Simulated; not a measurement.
# Cl on Ni(100): change of the work function, part 3 of 4

Wanted: Δφ(θ) for Cl/Ni(100), starting from the hollow site.

Plane-wave DFT, PBE, built-in PAW.

So far, work function, upper face (eV): step 2 (the clean slab) 4.88; step 3 (37 atoms, coverage 0.111 ML, cell 3x3) 4.80.

### Step 4. Adsorbate added, k-mesh 6×6×1, coverage 0.25 ML

System of this step: Cl/Ni(100). The cell holds 17 atoms: 16 Ni and 1 Cl. Its edges and angles: a = 4.978 Å, b = 4.978 Å, c = 24.759 Å, α = 90.0°, β = 90.0°, γ = 90.0°. Vacuum lies along c.

Another coverage, to see how the dipoles act on each other as their distance changes.

The input, input.yaml:

```yaml
crystal:
  lattice:
    - [4.9780317396, 0.0, 0.0]
    - [0.0, 4.9780317396, 0.0]
    - [0.0, 0.0, 24.7591218003]
  atoms:
    - { symbol: Ni, position: [0.25, 0.25, 0.3635023921], spin: 0.76 }
    - { symbol: Ni, position: [0.0, 0.0, 0.4345873043], spin: 0.69 }
    - { symbol: Ni, position: [0.25, 0.25, 0.5065667946], spin: 0.7 }
    - { symbol: Ni, position: [0.0, 0.0, 0.574964723], spin: 0.76 }
    - { symbol: Ni, position: [0.25, 0.75, 0.3635023921], spin: 0.76 }
    - { symbol: Ni, position: [0.0, 0.5, 0.4345873043], spin: 0.69 }
    - { symbol: Ni, position: [0.25, 0.75, 0.5065667946], spin: 0.7 }
    - { symbol: Ni, position: [0.0, 0.5, 0.574964723], spin: 0.76 }
    - { symbol: Ni, position: [0.75, 0.25, 0.3635023921], spin: 0.76 }
    - { symbol: Ni, position: [0.5, 0.0, 0.4345873043], spin: 0.69 }
    - { symbol: Ni, position: [0.75, 0.25, 0.5065667946], spin: 0.7 }
    - { symbol: Ni, position: [0.5, 0.0, 0.574964723], spin: 0.76 }
    - { symbol: Ni, position: [0.75, 0.75, 0.3635023921], spin: 0.76 }
    - { symbol: Ni, position: [0.5, 0.5, 0.4345873043], spin: 0.69 }
    - { symbol: Ni, position: [0.75, 0.75, 0.5065667946], spin: 0.7 }
    - { symbol: Ni, position: [0.5, 0.5, 0.574964723], spin: 0.76 }
    - { symbol: Cl, position: [0.25, 0.25, 0.6364976079] }
magnetization:
  spin_polarized: true
kpoints:
  mp_grid: { grid: [6, 6, 1] }
hamiltonian:
  xc: pbe
scf:
  occupations: { method: fermi_dirac, width: 0.1 }
  convergence: { dr2_threshold: 1.0e-08 }
efield:
  axis: 3
  dipole_correction: true
  ramp_position: 0.97
  ramp_width: 0.06
relax:
  f_tol: 0.02
  max_steps: 60
  constraints: [{ sites: [0, 1, 4, 5, 8, 9, 12, 13] }]
output:
  dos: { projected: true, e_range: [-8, 4] }
  write_potential: true
  write_density: true
  volumetric_format: npy
  elf: true
```

The run is started by

```
dft run input.yaml --threads 4 --pin off --max-ram 16384MiB --backend cpu --events-out ev --progress --plain --runs-dir out
```

Numbers of over 12 decimals in the logs are rounded to 6 here.

The program printed:

```text
[...]
Crystal: 17 atoms, lattice volume = 613.551 Å³
Basis set: ecut = 420 eV, 12055 PW (Γ), exchange–correlation on 72×72×360 points (8 copies of the dense FFT grid, shifted against one another)
Bands: 184, of which v1, the nominal top of the filled ones, is band 148 counted from 1 (147 counted from 0)
Symmetry: 8 space group operations
k-points: 10 of 36
[...]
Starting moments: Σ|m| = 11.64 μB on 16 of 17 sites
[...]
SCF iter   1: F=—  HF=-94494.330465 eV  |F-HF|=—  |Δ(HF+E_count)|=         —  Δρ=2.23e-2 (↑1.33e-2 ↓2.23e-2)  dr2=2.04e1  dr2_m=8.20e-1  M=12.085 μB ∫|m|=12.643 μB  β_m=1.00  ethr=3.10e-3  p=-0.000 e·Å  D=-1.59e-6 V/Å  ΔV_dip=0.00 eV  dr2_dipole=6.75e-1  V_vac-E_F(+/−)=7.02/7.02 eV  ⟨swp⟩=12.4  Hψ=20540  notcnv=0  defer=179
[...]
SCF iter  17: F=-94510.703915 eV  HF=-94510.703915 eV  |F-HF|=6.69e-10  |Δ(HF+E_count)|=   4.25e-9  Δρ=3.15e-7 (↑1.30e-7 ↓3.15e-7)  dr2=1.28e-9  dr2_m=6.43e-11  M=10.685 μB ∫|m|=12.164 μB  ethr=1.00e-12  p=0.034 e·Å  D=1.01e-2 V/Å  ΔV_dip=-0.25 eV  dr2_dipole=5.37e-11  V_vac-E_F(+/−)=4.65/4.90 eV  ⟨swp⟩=14.3  Hψ=28593  notcnv=0
SCF 1 converged in 17 iterations: F = -94510.703915 eV  dr2 = 1.28e-9
[...]
relax step   1: F+E_penalty+E_count = -94510.70391523 eV  Δ(F+E_penalty+E_count) = +0.000e0 eV  max|allowed force component| = 6.933e-1 eV/Å  Δτ_max = 0.0000 Å  (17 SCF iters, accepted)
[...]
SCF iter  12: F=-94510.731738 eV  HF=-94510.731738 eV  |F-HF|=1.31e-9  |Δ(HF+E_count)|=   9.40e-9  Δρ=9.78e-7 (↑2.62e-7 ↓9.78e-7)  dr2=6.75e-9  dr2_m=1.12e-9  M=10.710 μB ∫|m|=12.191 μB  ethr=1.00e-12  p=0.032 e·Å  D=9.36e-3 V/Å  ΔV_dip=-0.23 eV  dr2_dipole=2.97e-11  V_vac-E_F(+/−)=4.66/4.90 eV  ⟨swp⟩=10.8  Hψ=26549  notcnv=0
SCF 2 converged in 12 iterations: F = -94510.731738 eV  dr2 = 6.75e-9
[...]
relax step   2: F+E_penalty+E_count = -94510.73173808 eV  Δ(F+E_penalty+E_count) = -2.782e-2 eV  max|allowed force component| = 4.451e-1 eV/Å  Δτ_max = 0.0196 Å  (12 SCF iters, accepted)
SCF iter   1: F=—  HF=-94510.759962 eV  |F-HF|=—  |Δ(HF+E_count)|=         —  Δρ=1.34e-3 (↑1.03e-3 ↓1.34e-3)  dr2=4.04e-2  dr2_m=2.34e-3  M=10.739 μB ∫|m|=12.219 μB  β_m=1.00  ethr=1.37e-4  p=0.032 e·Å  D=9.36e-3 V/Å  ΔV_dip=-0.23 eV  dr2_dipole=5.35e-3  V_vac-E_F(+/−)=4.68/4.91 eV  ⟨swp⟩=4.0  Hψ=7449  notcnv=0  defer=360
[...]
SCF iter  14: F=-94510.753805 eV  HF=-94510.753805 eV  |F-HF|=3.06e-10  |Δ(HF+E_count)|=   3.94e-9  Δρ=4.54e-7 (↑1.66e-7 ↓4.54e-7)  dr2=2.13e-9  dr2_m=3.71e-10  M=10.757 μB ∫|m|=12.243 μB  ethr=1.00e-12  p=0.026 e·Å  D=7.80e-3 V/Å  ΔV_dip=-0.19 eV  dr2_dipole=3.06e-10  V_vac-E_F(+/−)=4.70/4.90 eV  ⟨swp⟩=10.9  Hψ=24766  notcnv=0
SCF 3 converged in 14 iterations: F = -94510.753805 eV  dr2 = 2.13e-9
relax step   3: F+E_penalty+E_count = -94510.75380513 eV  Δ(F+E_penalty+E_count) = -2.207e-2 eV  max|allowed force component| = 1.536e-2 eV/Å  Δτ_max = 0.0316 Å  (14 SCF iters, accepted)
[...]
SCF converged after 14 iterations
Magnetization: 10.7575 μB (152.8787 up, 142.1213 down)
Absolute magnetization: 12.2539 μB (∫|ρ↑−ρ↓|, with the PAW one-centre terms)
[...]
Per-site moments (μB) at R_I (Å): [(0.773009, 1.026719), (0.692743, 1.020026), (0.720300, 1.020026), (0.677344, 0.971710), (0.752021, 1.026719), (0.692743, 1.020026), (0.745584, 1.018791), (0.677344, 0.971710), (0.752021, 1.026719), (0.692743, 1.020026), (0.745584, 1.018791), (0.677344, 0.971710), (0.771001, 1.026719), (0.692743, 1.020026), (0.598360, 0.999062), (0.677344, 0.971710), (0.059093, 0.971710)]
Free energy (F): -94510.753805 eV
[...]
Internal energy: -94509.816199 eV  (E = F + TS)
E sigma→0 (E₀):  -94510.285002 eV
Entropy (-TS):   -0.937606 eV (-55.153 meV/atom)
Fermi energy:    2.139534 eV
Dipole field:    D = 0.007817 V/Å  (p = 0.026504 e·Å, saw-weighted, corrected)
Work function:   Φ+ = 4.7021 eV   Φ− = 4.8956 eV
[...]
--- Forces (eV/Å), atoms counted from 1 ---
  atom   1  Ni     0.00000000     0.00000000     0.30452965
  atom   2  Ni    -0.05109056    -0.05109056    -0.33023744
  atom   3  Ni     0.00000000     0.00000000    -0.01055441
  atom   4  Ni    -0.00662849    -0.00662849     0.00865904
  atom   5  Ni     0.00000000     0.00000000     0.33709965
  atom   6  Ni    -0.05109056     0.05109056    -0.33023744
  atom   7  Ni     0.00000000     0.00000000    -0.00849309
  atom   8  Ni    -0.00662849     0.00662849     0.00865904
  atom   9  Ni    -0.00000000     0.00000000     0.33709965
  atom  10  Ni     0.05109056    -0.05109056    -0.33023744
  atom  11  Ni     0.00000000     0.00000000    -0.00849309
  atom  12  Ni     0.00662849    -0.00662849     0.00865904
  atom  13  Ni     0.00000000     0.00000000     0.31937364
  atom  14  Ni     0.05109056     0.05109056    -0.33023744
  atom  15  Ni     0.00000000     0.00000000     0.00036923
  atom  16  Ni     0.00662849     0.00662849     0.00865904
  atom  17  Cl     0.00000000     0.00000000     0.01535534
  max |Σ_I F_I| component: 2.70e-5 eV/Å
--- Band table (eV; the first three rows and the last of 20) ---
  k-point 0 ↑: bands = [... 144 lower, 1.5705, 1.5705, 1.5743, 1.6380, 1.6952, 1.8745, 1.9483, 2.3602, ... 32 higher]
  k-point 1 ↑: bands = [... 144 lower, 1.5160, 1.5452, 1.5454, 1.5904, 1.6285, 1.7484, 1.8023, 1.8261, ... 32 higher]
  k-point 2 ↑: bands = [... 144 lower, 1.4720, 1.4933, 1.5160, 1.5293, 1.5707, 1.5984, 1.6218, 1.6815, ... 32 higher]
  k-point 9 ↓: bands = [... 144 lower, 1.9411, 2.0593, 2.0593, 2.3242, 2.3867, 2.4138, 2.4167, 2.4167, ... 32 higher]
--- Relaxed structure (3 steps of the walk, 3 accepted, 0 SCFs on fresh bases) ---
  F+E_penalty+E_count = -94510.75380513 eV   max|allowed force component| = 1.536e-2 eV/Å
  atoms:
    - { symbol: Ni, position: [0.250000, 0.250000, 0.363502] }
    - { symbol: Ni, position: [0.0, 0.0, 0.434587] }
    - { symbol: Ni, position: [0.250000, 0.250000, 0.504742] }
    - { symbol: Ni, position: [-0.00198766, -0.00198766, 0.575968] }
    - { symbol: Ni, position: [0.250000, 0.75, 0.363502] }
    - { symbol: Ni, position: [0.0, 0.500000, 0.434587] }
    - { symbol: Ni, position: [0.250000, 0.75, 0.505988] }
    - { symbol: Ni, position: [-0.00198766, 0.501988, 0.575968] }
    - { symbol: Ni, position: [0.75, 0.250000, 0.363502] }
    - { symbol: Ni, position: [0.500000, 0.0, 0.434587] }
    - { symbol: Ni, position: [0.75, 0.250000, 0.505988] }
    - { symbol: Ni, position: [0.501988, -0.00198766, 0.575968] }
    - { symbol: Ni, position: [0.75, 0.75, 0.363502] }
    - { symbol: Ni, position: [0.500000, 0.500000, 0.434587] }
    - { symbol: Ni, position: [0.75, 0.75, 0.508175] }
    - { symbol: Ni, position: [0.501988, 0.501988, 0.575968] }
    - { symbol: Cl, position: [0.250000, 0.250000, 0.638566] }
```

Wall time 6.5 min (4 threads of Arm Neoverse V1, shared host); peak memory 3.7 GiB; 25 min of CPU time.

Step by step:

| step | energy less that of the first step (eV) | largest force component (eV/Å) |
| --- | --- | --- |
| 1 | 0.0000 | 0.6933 |
| 2 | -0.0278 | 0.4451 |
| 3 | -0.0499 | 0.0154 |

Forces are held to the 8 operations that the run works with; a distortion that breaks them can't arise in this run.

The atoms that moved most (Å):

| atom | dx | dy | dz | length |
| --- | --- | --- | --- | --- |
| Cl17 | 0.000 | 0.000 | 0.051 | 0.051 |
| Ni3 | 0.000 | 0.000 | -0.045 | 0.045 |
| Ni15 | 0.000 | 0.000 | 0.040 | 0.040 |
| Ni4 | -0.010 | -0.010 | 0.025 | 0.029 |
| Ni12 | 0.010 | -0.010 | 0.025 | 0.029 |
| Ni8 | -0.010 | 0.010 | 0.025 | 0.029 |
| Ni16 | 0.010 | 0.010 | 0.025 | 0.029 |
| Ni11 | 0.000 | 0.000 | -0.014 | 0.014 |

The relaxed structure:

```xyz
17
Lattice="4.9780 0.0000 0.0000 0.0000 4.9780 0.0000 0.0000 0.0000 24.7591" Properties=species:S:1:pos:R:3
Ni    1.2445    1.2445    9.0000
Ni    0.0000    0.0000   10.7600
Ni    1.2445    1.2445   12.4970
Ni   -0.0099   -0.0099   14.2605
Ni    1.2445    3.7335    9.0000
Ni    0.0000    2.4890   10.7600
Ni    1.2445    3.7335   12.5278
Ni   -0.0099    2.4989   14.2605
Ni    3.7335    1.2445    9.0000
Ni    2.4890    0.0000   10.7600
Ni    3.7335    1.2445   12.5278
Ni    2.4989   -0.0099   14.2605
Ni    3.7335    3.7335    9.0000
Ni    2.4890    2.4890   10.7600
Ni    3.7335    3.7335   12.5820
Ni    2.4989    2.4989   14.2605
Cl    1.2445    1.2445   15.8103
```

Numbers from this step:

```
energy at zero smearing        : -94510.2850 eV
total moment                   : 10.76 μB
work function, upper face      : 4.702 eV
work function, lower face      : 4.896 eV
dipole along the normal        : 0.02650 e·Å
step between the vacuum levels : -0.1935 eV
```

The density of states has structure finer than the step of the table below, so its rows give means over 0.25 eV, whole bins alone (the curve runs from -8 to 1.98 eV). Peaks (eV: height): total -2.230: 65.5, -1.650: 57.9, -1.530: 65.5, -1.380: 60.5, -1.080: 57.6, -0.870: 64.8, -0.630: 71.1; up -2.320: 33.7, -2.230: 51.7, -1.650: 38.9, -1.380: 30.4, -1.140: 39.9, -0.870: 35.1, -0.630: 49.5; down -2.440: 31.2, -1.530: 43.9, -1.380: 30.1, -0.930: 34.5, -0.060: 34.2, 0.180: 30.4, 0.270: 32.2.

The density of states by energy, zero at the Fermi level; means over each step; values in states/eV a cell:

| energy (eV) | total | up | down |
| --- | --- | --- | --- |
| -7.75 | 1.14 | 0.577 | 0.566 |
| -7.50 | 1.15 | 0.579 | 0.571 |
| -7.25 | 1.26 | 0.634 | 0.623 |
| -7.00 | 1.89 | 0.976 | 0.911 |
| -6.75 | 3.58 | 1.85 | 1.73 |
| -6.50 | 3.58 | 1.80 | 1.78 |
| -6.25 | 4.18 | 2.38 | 1.80 |
| -6.00 | 6.80 | 3.66 | 3.14 |
| -5.75 | 9.08 | 5.00 | 4.08 |
| -5.50 | 4.78 | 1.45 | 3.33 |
| -5.25 | 4.43 | 2.38 | 2.05 |
| -5.00 | 5.26 | 2.89 | 2.37 |
| -4.75 | 5.08 | 2.99 | 2.09 |
| -4.50 | 8.71 | 5.91 | 2.79 |
| -4.25 | 11.6 | 7.38 | 4.19 |
| -4.00 | 16.7 | 10.5 | 6.18 |
| -3.75 | 23.5 | 17.0 | 6.51 |
| -3.50 | 21.8 | 14.4 | 7.42 |
| -3.25 | 30.3 | 13.2 | 17.1 |
| -3.00 | 28.0 | 14.8 | 13.1 |
| -2.75 | 25.5 | 15.2 | 10.3 |
| -2.50 | 32.7 | 17.7 | 15.0 |
| -2.25 | 42.9 | 28.8 | 14.2 |
| -2.00 | 33.6 | 18.1 | 15.5 |
| -1.75 | 41.4 | 22.9 | 18.6 |
| -1.50 | 47.2 | 21.7 | 25.4 |
| -1.25 | 44.7 | 27.2 | 17.5 |
| -1.00 | 51.8 | 27.2 | 24.5 |
| -0.75 | 56.1 | 32.7 | 23.4 |
| -0.50 | 41.1 | 18.1 | 22.9 |
| -0.25 | 28.0 | 3.47 | 24.5 |
| 0.00 | 28.5 | 3.68 | 24.8 |
| 0.25 | 26.6 | 2.30 | 24.3 |
| 0.50 | 8.41 | 2.36 | 6.05 |
| 0.75 | 6.48 | 2.82 | 3.66 |
| 1.00 | 5.68 | 2.84 | 2.84 |
| 1.25 | 6.74 | 3.11 | 3.63 |
| 1.50 | 5.17 | 2.43 | 2.74 |
| 1.75 | 5.71 | 2.56 | 3.15 |

Projected DOS per atom over height of the atomic layer and energy from the Fermi level. Layers: Ni4 Ni4 Ni4 Ni4 Cl from below.

Ten even steps from '0' (0.02 states/eV) to '9' (4.09 states/eV), each cell a mean:
```
00000
00000
00000
22220
53340
75570
96680
76670
64450
56650
34430
24530
24421
12210
01100
00001
00006
00009
00003
00001
00000
00000
```
Columns: height of the atomic layer (Å) from 9 to 15.8 (not evenly spaced); rows upwards: energy from the Fermi level (eV) from -7.96 to 1.95.

Projected DOS per atom, spin up over height of the atomic layer and energy from the Fermi level. Layers: Ni4 Ni4 Ni4 Ni4 Cl from below.

Ten even steps from '_' (0.01 states/eV) to '@' (2.32 states/eV), each cell a mean:
```
__________
__________
__________
__________
__________
====++++__
@@****%%__
##++++##__
##----**__
****##**__
======--__
::------__
::++++::..
..::::..__
__....____
________..
________==
________%%
________--
________..
__________
__________
```
Columns: height of the atomic layer (Å) from 9 to 15.8 (not evenly spaced); rows upwards: energy from the Fermi level (eV) from -7.96 to 1.95.

Projected DOS per atom, spin down over height of the atomic layer and energy from the Fermi level. Layers: Ni4 Ni4 Ni4 Ni4 Cl from below.

Values in states/eV, 22 rows by 5 columns, each cell a mean:
```
0.14 0.18 0.13 0.13 0.06
0.15 0.14 0.15 0.17 0.08
0.19 0.18 0.17 0.19 0.09
0.89 0.86 0.85 0.79 0.17
1.98 1.39 1.45 1.58 0.15
1.75 1.20 1.08 1.64 0.08
1.77 1.19 1.04 1.68 0.08
1.49 1.18 1.33 1.42 0.07
0.85 1.02 1.06 1.00 0.06
0.89 1.02 0.86 0.86 0.07
0.48 0.68 0.75 0.62 0.11
0.54 1.14 1.27 0.61 0.23
0.27 0.51 0.48 0.29 0.17
0.20 0.43 0.42 0.18 0.14
0.11 0.17 0.18 0.08 0.20
0.10 0.13 0.18 0.06 0.46
0.06 0.11 0.10 0.12 1.62
0.04 0.10 0.08 0.18 1.64
0.04 0.08 0.06 0.09 0.53
0.04 0.08 0.07 0.07 0.27
0.01 0.05 0.06 0.02 0.05
0.01 0.05 0.06 0.02 0.03
```
Columns: height of the atomic layer (Å) from 9 to 15.8 (not evenly spaced); rows upwards: energy from the Fermi level (eV) from -7.96 to 1.95.

Site moment by atom:

| atom | site moment (μB) |
| --- | --- |
| Ni1 | 0.773 |
| Ni2 | 0.693 |
| Ni3 | 0.720 |
| Ni4 | 0.677 |
| Ni5 | 0.752 |
| Ni6 | 0.693 |
| Ni7 | 0.746 |
| Ni8 | 0.677 |
| Ni9 | 0.752 |
| Ni10 | 0.693 |
| Ni11 | 0.746 |
| Ni12 | 0.677 |
| Ni13 | 0.771 |
| Ni14 | 0.693 |
| Ni15 | 0.598 |
| Ni16 | 0.677 |
| Cl17 | 0.059 |

Spin density in the ca plane at fractional y = 0.250, with atoms of Ni and Cl within 0.2 Å of it.

Ten even steps from '0' (0.0 e/Å³) to '9' (2.2 e/Å³), each cell a mean:
```
00000000000000000000000000000000000000000000
00000100000000010000000000000000000000000000
00001750000000383000000000000000000000000000
00001740000000273000000000000000000000000000
00000100000000010000000000000000000000000000
00000000000000000000000000000000000000000000
00000000000000000000000000000000000000000000
00000000000000000000000000000000000000000000
00000320000000131000000000000000000000000000
00001960000000493000000000000000000000000000
00000320000000131000000000000000000000000000
00000000000000000000000000000000000000000000
00000000000000000000000000000000000000000000
```
Columns run along c (16.0 Å, from fractional 0.28 to 0.93 of the cell), rows up along a (5.0 Å). Atoms in or near the plane, at fractional coordinates: Ni at (0.36, 0.25), Ni at (0.50, 0.25), Ni at (0.36, 0.75), Ni at (0.51, 0.75), Cl at (0.64, 0.25).

Valence density in the ca plane at fractional y = 0.250, with atoms of Ni and Cl within 0.2 Å of it. It is the smooth field of the valence electrons, not physical close to the nuclei.

Ten steps, logarithmic in the rise over the least value, from '0' (0 e/Å³) to '9' (44 e/Å³), each cell a mean:
```
00001111111111111111100000000000000000000000
00013542100011454110000000000000000000000000
00026984100013797310000000000000000000000000
00026984100013797310000000000000000000000000
00013552100011454110000000000000000000000000
00001111111111111111100000000000000000000000
00000111111111111111111111000000000000000000
00002331101111232110011222100000000000000000
00015773100013686210012333210000000000000000
00026995100014897310012312310000000000000000
00015773100013676210012333210000000000000000
00001321101111232110011222100000000000000000
00000111111111111111100110000000000000000000
```
Columns run along c (16.0 Å, from fractional 0.28 to 0.93 of the cell), rows up along a (5.0 Å). Atoms in or near the plane, at fractional coordinates: Ni at (0.36, 0.25), Ni at (0.50, 0.25), Ni at (0.36, 0.75), Ni at (0.51, 0.75), Cl at (0.64, 0.25).

Electrostatic potential energy in the ca plane at fractional y = 0.250, with atoms of Ni and Cl within 0.2 Å of it. With pseudopotentials it is smooth inside the atoms' cores, unlike the true potential.

Values in eV, 7 rows by 16 columns, each cell a mean:
```
  6  -7 -13   3   2 -17  -2   3   5   6   7   7   7   7   7   7
  5 -31 -44   3  -2 -53 -17   5   6   7   7   7   7   7   7   7
  6 -13 -21   3   1 -28  -5   3   5   7   7   7   7   7   7   7
  6   1   0   2   2  -2   2   1   1   3   7   7   7   7   7   7
  5 -22 -33   3  -1 -42  -9   2 -28 -21   6   7   7   7   7   7
  5 -27 -39   3  -2 -49 -13   2 -34 -27   6   7   7   7   7   7
  6  -1  -4   2   2  -6   1   1  -3   0   6   7   7   7   7   7
```
Columns run along c (16.0 Å, from fractional 0.28 to 0.93 of the cell; values clipped at the 3rd and 97th percentile), rows up along a (5.0 Å). Atoms in or near the plane, at fractional coordinates: Ni at (0.36, 0.25), Ni at (0.50, 0.25), Ni at (0.36, 0.75), Ni at (0.51, 0.75), Cl at (0.64, 0.25).

The relaxation took 3 steps and lowered the energy by 0.050 eV; the largest force on the free atoms ends at 0.015 eV/Å.

By hand: a sheet of dipoles makes a step −p/(ε₀A) in the electron's potential. With e/ε₀ = 180.95 V·Å, p = 0.02650 e·Å and A = 24.78 Å², that is −180.95 × (0.02650) / 24.78 = -0.194 eV, and the two vacuum levels of the run differ by -0.194 eV.

The covered face has 4.70 eV, -0.18 eV against the clean one; the bare back face has moved by +0.01 eV, a measure of how thin the slab is.

### Step 5. The covered slab, k-mesh 6×6×1, coverage 0.5 ML

System of this step: Cl/Ni(100). The cell holds 18 atoms: 16 Ni and 2 Cl. Its edges and angles: a = 4.978 Å, b = 4.978 Å, c = 24.759 Å, α = 90.0°, β = 90.0°, γ = 90.0°. Vacuum lies along c.

Another coverage, to see how the dipoles act on each other as their distance changes.

input.yaml, as its differences from that of step 4:

```diff
@@ -23,2 +23,3 @@
     - { symbol: Cl, position: [0.25, 0.25, 0.6364976079] }
+    - { symbol: Cl, position: [0.75, 0.75, 0.6364976079] }
 magnetization:
```

The program printed:

```text
[...]
Crystal: 18 atoms, lattice volume = 613.551 Å³
Basis set: ecut = 420 eV, 12055 PW (Γ), exchange–correlation on 72×72×360 points (8 copies of the dense FFT grid, shifted against one another)
Bands: 189, of which v1, the nominal top of the filled ones, is band 151 counted from 1 (150 counted from 0)
[...]
- { symbol: Ni, position: [0.75, 0.75, 0.363502] }
    - { symbol: Ni, position: [0.500000, 0.500000, 0.434587] }
    - { symbol: Ni, position: [0.75, 0.75, 0.506753] }
    - { symbol: Ni, position: [0.500000, 0.500000, 0.577123] }
    - { symbol: Cl, position: [0.250000, 0.250000, 0.641513] }
    - { symbol: Cl, position: [0.75, 0.75, 0.641513] }
[key lines of the parts left out:]
SCF converged after 12 iterations
Magnetization: 11.3163 μB (156.6582 up, 145.3418 down)
Free energy (F): -95592.022694 eV
Fermi energy:    2.444876 eV
Dipole field:    D = 0.002430 V/Å  (p = 0.008239 e·Å, saw-weighted, corrected)
Work function:   Φ+ = 4.8425 eV   Φ− = 4.9027 eV
```

Run time: 8.6 min. Hardware: 4 threads; peak memory 3.8 GiB; 33 min of CPU time.

(Part 3 of 4 ends here.)

[Logs are printed without paths, hosts, clocks, repeated set-up lines and the standing remarks that a program may print on its own settings, such as how far it seeks lower states.]

[Hosts, paths, dates, database ids (printed as entryN), source tags and the programs' standing remarks are cut or masked in the printed files.]

[Maps of the electrostatic potential energy from the program leave out the sawtooth potential of an applied field or a dipole correction, so their vacuum need not be flat; planar profiles and work functions include it.]

[The density of states shown here was stored with 400 of the rows of the run's finer table, so its peaks can read low, often by over a quarter, or be missed, and its means over a window can be off by a tenth or more.]
